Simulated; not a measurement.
# How settings change the result for Zr2CO2 MXene, 4 layers (80 atoms), part 2 of 2

Aim: see how far forces, energy and gap of Zr2CO2 MXene, 4 layers (80 atoms) move when the settings change, and what each change costs. A setting counts as converged where the r.m.s. difference of forces stays under 1 % of the r.m.s. force.

Kohn-Sham DFT, PBE+D3(BJ), PAW (set soft_2), plane waves.

The cell: 16 C, 32 Zr and 32 O. The cell is under 6 Å thick along two periodic directions.

So far. Step 7 (Cutoff 350 eV): Forces differ from the reference by 11 meV/Å r.m.s., 2.8 % of their size, over a tolerance of 1 %; the energy by +41 meV/atom. Step 8 (Γ point alone): Forces differ from the reference by 174 meV/Å r.m.s., 44 % of their size, far over a tolerance of 1 %; the energy by +224 meV/atom and the gap by -0.28 eV. The setting is coarser than the default on purpose.

## (10) The reference in detail

The comparisons rest on this run, so its electronic structure is set out here.

Length of the force by element:

| element | coordination | atoms | mean length of the force (eV/Å) | spread | least | most |
| --- | --- | --- | --- | --- | --- | --- |
| C | all | 16 | 0.212 | 0.109 | 0.0611 | 0.479 |
| O | all | 32 | 0.696 | 0.160 | 0.387 | 1.03 |
| Zr | all | 32 | 0.786 | 0.219 | 0.405 | 1.22 |

Intrinsic-atomic-orbital charges by element:

| element | coordination | atoms | mean charge (e) | spread | least | most |
| --- | --- | --- | --- | --- | --- | --- |
| C | all | 16 | -0.975 | 0.0026 | -0.979 | -0.971 |
| O | all | 32 | -0.691 | 0.0045 | -0.698 | -0.679 |
| Zr | all | 32 | 1.18 | 0.0068 | 1.17 | 1.20 |

By region:

| region | atoms | mean length of the force (eV/Å) | net charge (e) |
| --- | --- | --- | --- |
| layer 1 | 20 | 0.595 | 0 |
| layer 2 | 20 | 0.536 | 0 |
| layer 3 | 20 | 0.782 | 0 |
| layer 4 | 20 | 0.627 | 0 |

Density of states as counts of states in windows of 1 eV (from the Fermi level), total and the larger projections:

| from (eV) | to (eV) | total | Zr d | O p | layer 4 | layer 3 | layer 1 | layer 2 |
| --- | --- | --- | --- | --- | --- | --- | --- | --- |
| -14 | -10 | 0.0 | 0.0 | 0.0 | 0.0 | 0.0 | 0.0 | 0.0 |
| -10 | -9 | 21.6 | 4.0 | 0.3 | 6.0 | 6.3 | 5.0 | 4.2 |
| -9 | -8 | 10.4 | 2.7 | 0.1 | 1.9 | 1.7 | 3.0 | 3.8 |
| -8 | -6 | 0.0 | 0.0 | 0.0 | 0.0 | 0.0 | 0.0 | 0.0 |
| -6 | -5 | 8.2 | 2.4 | 3.8 | 2.2 | 2.2 | 1.8 | 2.0 |
| -5 | -4 | 91.8 | 22.6 | 59.0 | 24.0 | 22.9 | 22.7 | 21.8 |
| -4 | -3 | 90.1 | 15.7 | 65.1 | 21.3 | 22.1 | 22.9 | 23.1 |
| -3 | -2 | 27.6 | 7.8 | 7.3 | 7.9 | 7.8 | 6.2 | 5.3 |
| -2 | -1 | 47.5 | 11.9 | 12.1 | 11.4 | 12.1 | 11.6 | 11.7 |
| -1 | 0 | 21.6 | 4.2 | 6.0 | 4.4 | 4.3 | 5.7 | 6.9 |
| 0 | 1 | 4.4 | 2.2 | 1.2 | 1.2 | 1.2 | 1.0 | 0.9 |
| 1 | 2 | 27.2 | 21.3 | 4.2 | 6.8 | 6.7 | 6.7 | 6.5 |
| 2 | 3 | 25.2 | 19.9 | 2.5 | 6.5 | 6.6 | 6.0 | 5.6 |

With fixed occupations the program's Fermi level is the highest filled level.

Between -26 and -14 eV lie 64 more states.

The stored curve holds about 384 of the 640 electrons; the rest, give or take the few that broadening carries across the Fermi level, lie in deeper levels below its range.

The levels nearest the highest filled one (over half full), pooled over k-points and spins:

| level less the highest filled one (eV) | occupation |
| --- | --- |
| -0.167 | 2 |
| -0.148 | 2 |
| -0.0913 | 2 |
| -0.0693 | 2 |
| -0.0177 | 2 |
| 0 | 2 |
| 0.844 | 0 |
| 0.872 | 0 |
| 0.876 | 0 |
| 0.897 | 0 |
| 0.910 | 0 |
| 0.933 | 0 |

Planar average of the electrostatic potential energy along the normal, with the Fermi level as zero, after a running mean with a triangular window 4 Å wide at its base:

| height (Å) | potential energy (eV) |
| --- | --- |
| 0.0 | 5.43 |
| 1.1 | 5.43 |
| 2.3 | 5.44 |
| 3.5 | 5.45 |
| 4.7 | 5.23 |
| 5.8 | 2.23 |
| 6.9 | -5.28 |
| 8.1 | -9.62 |
| 9.3 | -8.89 |
| 10.5 | -9.62 |
| 11.6 | -5.54 |
| 12.7 | 0.79 |
| 13.9 | -1.95 |
| 15.2 | -9.03 |
| 16.3 | -8.93 |
| 17.4 | -9.17 |
| 18.5 | -8.31 |
| 19.7 | -1.69 |
| 21.0 | -0.86 |
| 22.1 | -7.61 |
| 23.2 | -9.55 |
| 24.4 | -9.12 |
| 25.5 | -9.44 |
| 26.8 | -2.88 |
| 27.9 | 1.04 |
| 29.0 | -4.62 |
| 30.2 | -9.58 |
| 31.3 | -9.01 |
| 32.6 | -9.71 |
| 33.7 | -6.23 |
| 34.8 | 1.43 |
| 36.0 | 5.04 |
| 37.1 | 5.39 |
| 38.4 | 5.41 |
| 39.5 | 5.42 |
| 40.6 | 5.42 |

Electrostatic potential energy in the ca plane at fractional y = 0.000, with atoms of C and Zr and O within 0.2 Å of it. With pseudopotentials it is smooth inside the atoms' cores, unlike the true potential.

Ten even steps from '0' (-49 eV) to '9' (11 eV), each cell a mean:
```
12699998610015899999999997203899999999983138
66888998752147899999998888767898999999998678
98878899887778999999988788999888899999999988
98767899998899999999987678898877789999999876
98767889999999999999987678898877789999999876
98777899988889999999987778999877889999999887
88888999864468999999998888888888899999999888
34799998620026899999999998425899999999995358
00499998500005899999999997101799999999982027
22699998610015899999999997203899999999983138
77889999752247899999999898768888999999998678
98888899887778999999988888999888899999999988
98777899998899999999987778898877789999999877
98767899999999999999987678898766789999999876
98778899988889999999988778998877889999999887
88888999864468999999998888888888899999999888
44799998620026899999999998525899999999995358
01599998500005899999999997101799999999972027
```
Columns run along c (16.0 Å, from fractional 0.35 to 0.74 of the cell; values clipped at the 3rd and 97th percentile), rows up along a (6.8 Å). Atoms in or near the plane, at fractional coordinates: Zr at (0.44, 0.50), O at (0.35, 0.50), Zr at (0.44, 0.00), O at (0.35, 0.00), C at (0.59, 0.00), C at (0.59, 0.50), O at (0.72, 0.50), O at (0.71, 0.00).

Valence density in the ca plane at fractional y = 0.000, with atoms of C and Zr and O within 0.2 Å of it. It is the smooth field of the valence electrons, not physical close to the nuclei.

Ten steps, logarithmic in the rise over the least value, from '0' (0.0 e/Å³) to '9' (6.8 e/Å³), each cell a mean:
```
00000000000112356665321100002489963222358887
00000000001122345554322111001356643222346776
00000000012333333433333321000133433333334443
00000000123444432223444432100012344444433233
00000000123444432223444432100011344444433233
00000000013344333333343332100122333333333333
00000000011222334544332221001245543223335664
00000000001112346665321110001468853222357887
00000000000112356765421100002589974212368888
00000000000112356665421100002479963222258887
00000000001122345554322111001356643222346776
00000000012333333443333321100123433333334443
00000000123444433333444432100012344434433233
00000000123445432223454432100011244444433233
00000000123344333333344332100122333333333333
00000000012222344544332221001245543223335664
00000000001112346665321110001468753222357887
00000000000112356765421100002589964212368888
```
Columns run along c (16.0 Å, from fractional 0.08 to 0.47 of the cell), rows up along a (6.8 Å). Atoms in or near the plane, at fractional coordinates: C at (0.23, 0.00), C at (0.23, 0.50), Zr at (0.44, 0.50), O at (0.35, 0.50), Zr at (0.44, 0.00), O at (0.35, 0.00).

Mean intrinsic-atomic-orbital charges: C -0.97, O -0.69, Zr +1.18 e. The potential stands 5.41 eV above the highest filled level over the upper face and 5.44 eV under the lower one, a reading of the ionisation potential at this level on the run's k-points, but a rough one: there is no dipole correction, and the values are taken inside the vacuum, not at the faces.

## (11) Distances and neighbours

These statistics describe the geometry on which the runs were made.

Normalised to the volume that the atoms fill. Pair distribution functions g(r), in bins of 0.2 Å:

| r (Å) | total | O-O | O-Zr | O-C | Zr-Zr | Zr-C | C-C |
| --- | --- | --- | --- | --- | --- | --- | --- |
| 2.10 | 2.88 | 0.00 | 9.00 | 0.00 | 0.00 | 0.00 | 0.00 |
| 2.30 | 2.19 | 0.00 | 0.09 | 0.00 | 0.00 | 13.50 | 0.00 |
| 2.50 | 0.24 | 0.00 | 0.00 | 0.00 | 0.00 | 1.50 | 0.00 |
| 2.70 | 0.08 | 0.48 | 0.00 | 0.00 | 0.00 | 0.00 | 0.00 |
| 2.90 | 0.21 | 0.00 | 0.00 | 1.30 | 0.00 | 0.00 | 0.00 |
| 3.10 | 1.28 | 0.00 | 0.00 | 8.00 | 0.00 | 0.00 | 0.00 |
| 3.30 | 3.40 | 7.00 | 0.00 | 0.00 | 11.00 | 0.00 | 13.10 |
| 3.50 | 0.47 | 2.25 | 0.00 | 0.00 | 0.23 | 0.00 | 1.81 |
| 3.70 | 0.34 | 0.00 | 1.05 | 0.00 | 0.00 | 0.00 | 0.00 |
| 3.90 | 0.31 | 0.00 | 0.98 | 0.00 | 0.00 | 0.00 | 0.00 |
| 4.10 | 1.52 | 0.00 | 2.29 | 0.00 | 0.00 | 4.97 | 0.00 |
| 4.30 | 0.56 | 1.13 | 1.19 | 0.00 | 0.00 | 0.00 | 0.00 |
| 4.50 | 0.66 | 0.00 | 0.00 | 4.14 | 0.00 | 0.00 | 0.00 |
| 4.70 | 0.36 | 0.08 | 0.00 | 0.00 | 2.19 | 0.00 | 0.00 |
| 4.90 | 1.23 | 1.87 | 2.71 | 0.00 | 0.43 | 0.00 | 0.00 |
| 5.10 | 0.42 | 0.67 | 0.70 | 0.54 | 0.00 | 0.00 | 0.00 |
| 5.30 | 2.21 | 0.00 | 3.57 | 0.70 | 0.00 | 5.95 | 0.00 |
| 5.50 | 0.20 | 0.00 | 0.61 | 0.03 | 0.00 | 0.00 | 0.00 |
| 5.70 | 1.02 | 0.00 | 0.00 | 5.33 | 1.08 | 0.00 | 0.00 |
| 5.90 | 1.66 | 3.73 | 0.00 | 0.00 | 5.22 | 0.20 | 4.96 |
| 6.10 | 0.58 | 1.15 | 0.00 | 2.25 | 0.22 | 0.00 | 0.00 |
| 6.30 | 0.74 | 0.00 | 1.54 | 0.53 | 0.00 | 1.04 | 0.00 |
| 6.50 | 0.12 | 0.51 | 0.12 | 0.00 | 0.00 | 0.00 | 0.00 |
| 6.70 | 0.85 | 1.85 | 0.35 | 0.00 | 1.85 | 0.00 | 3.69 |
| 6.90 | 1.10 | 1.77 | 1.89 | 0.00 | 0.45 | 0.91 | 0.00 |
| 7.10 | 1.21 | 0.00 | 1.70 | 0.55 | 0.00 | 3.62 | 0.00 |
| 7.30 | 0.62 | 0.40 | 0.40 | 2.16 | 0.00 | 0.51 | 0.00 |
| 7.50 | 0.92 | 1.06 | 0.35 | 1.22 | 2.57 | 0.00 | 0.74 |

Bonds by pair of elements; cutoffs follow the first minimum of g(r), held within bounds set by covalent radii, and pairs that aren't listed don't count as bonded:

| pair A-B | cutoff (Å) | bonds | mean length (Å) | spread (Å) | shortest (Å) | B about A | A about B |
| --- | --- | --- | --- | --- | --- | --- | --- |
| O-Zr | 2.82 | 96 | 2.16 | 0.015 | 2.12 | 3 | 3 |
| Zr-C | 2.81 | 96 | 2.38 | 0.015 | 2.35 | 3 | 6 |

How many atoms have how many bonded neighbours:

| element | mean | 3 | 6 |
| --- | --- | --- | --- |
| C | 6 | 0 | 16 |
| O | 3 | 32 | 0 |
| Zr | 6 | 0 | 32 |

Bond angles (no mean is given where the spread exceeds 20°):

| angle | count | mean (°) | spread (°) |
| --- | --- | --- | --- |
| C-Zr-O | 288 | - | - |
| Zr-C-Zr | 240 | - | - |
| C-Zr-C | 96 | 90.3 | 0.5 |
| O-Zr-O | 96 | 103 | 0.6 |
| Zr-O-Zr | 96 | 103 | 0.6 |

With the cutoffs above, all C atoms have 6, all O atoms have 3 and all Zr atoms have 6 bonded neighbours.

Local excerpt of 8 atoms (numbers count through the whole input) about O49, picked at random; x, y, z are measured from there.

| atom | x | y | z | distance (Å) | bonds | intrinsic-atomic-orbital charge (e) | Fx | Fy | Fz (eV/Å) |
| --- | --- | --- | --- | --- | --- | --- | --- | --- | --- |
| O49 | 0.00 | 0.00 | 0.00 | 0.00 | 3 | -0.69 | -0.13 | -0.05 | -0.71 |
| Zr57 | 1.66 | 0.94 | -0.93 | 2.13 | 6 | 1.18 | 0.08 | 0.42 | 0.99 |
| Zr42 | -0.03 | -1.95 | -0.95 | 2.17 | 6 | 1.17 | -0.20 | -0.23 | 1.12 |
| Zr47 | -1.72 | 0.96 | -0.94 | 2.18 | 6 | 1.18 | 0.06 | 0.00 | 0.93 |
| C56 | 1.67 | -0.97 | -2.31 | 3.01 | 6 | -0.97 | -0.02 | -0.08 | -0.02 |
| C51 | 0.00 | 1.94 | -2.30 | 3.01 | 6 | -0.97 | -0.12 | -0.06 | -0.15 |
| C46 | -1.71 | -0.99 | -2.31 | 3.03 | 6 | -0.97 | 0.13 | 0.04 | -0.03 |
| O44 | -1.69 | 2.91 | -0.01 | 3.37 | 3 | -0.69 | -0.09 | 0.02 | -0.75 |

The column of bonds counts only the pairs O-Zr within 2.82 Å, Zr-C within 2.81 Å; other neighbours, such as metal atoms beside each other in a compound, aren't counted, and periodic images can show an atom twice.

## (12) What came out

```yaml
free_energy_per_atom: -1952.1263 eV/atom
r_m_s_force_component: 0.4005 eV/Å
spacing_of_highest_filled_and_lowest_empty_level: 0.844 eV
potential_in_mid_vacuum_over_the_fermi_level: 5.424 eV
wall_time_of_the_7_dft_runs: 20 min
```

Tightening the reference moves its forces by 0.13 % with a cutoff of 600 eV, 4.5 % with the k-mesh 3×3×1 and 0.46 % with cutting off the images along the normal, so it isn't converged in k-sampling. Of the other numerical variants, cutoff 350 eV (2.8 %) and Γ point alone (44 %) lie over 1 %. The change to functional RPBE+D3(BJ) moves the forces by 505 meV/Å r.m.s. (126 %).

The highest filled and lowest empty levels differ by 0.844 eV (on the run's k-points); a semilocal functional tends to put such gaps too low. The potential stands 5.41 eV above the highest filled level over the upper face and 5.44 eV under the lower one, a reading of the ionisation potential at this level on the run's k-points, but a rough one: there is no dipole correction, and the values are taken inside the vacuum, not at the faces. With the cutoffs above, all C atoms have 6, all O atoms have 3 and all Zr atoms have 6 bonded neighbours.

Caveats: The geometry was built by rule and isn't relaxed at this level: its force components are 0.40 eV/Å r.m.s.

Measured cost of this study's runs, whether or not they are used above (Zr2CO2, 80 atoms), all on 4 threads of Arm Neoverse V2, shared host:

| run | level | k-mesh | cutoff | runs | wall time |
| --- | --- | --- | --- | --- | --- |
| SCF and DOS | PBE+D3(BJ) | 2×2×1 | 420 eV | 2 | 2.2 to 5.5 min each |
| SCF and DOS | RPBE+D3(BJ) | 2×2×1 | 420 eV | 1 | 2 min |
| SCF and DOS | PBE+D3(BJ) | 2×2×1 | 600 eV | 1 | 4.1 min |
| SCF and DOS | PBE+D3(BJ) | 3×3×1 | 420 eV | 1 | 4.2 min |
| SCF and DOS | PBE+D3(BJ) | 2×2×1 | 350 eV | 1 | 100 s |
| SCF and DOS (altered settings) | PBE+D3(BJ) | 1×1×1 | 420 eV | 1 | 27 s |

[Logs are printed without paths, hosts, clocks, repeated set-up lines and the standing remarks that a program may print on its own settings, such as how far it seeks lower states.]

[Hosts, paths, dates, database ids (printed as entryN), source tags and the programs' standing remarks are cut or masked in the printed files.]
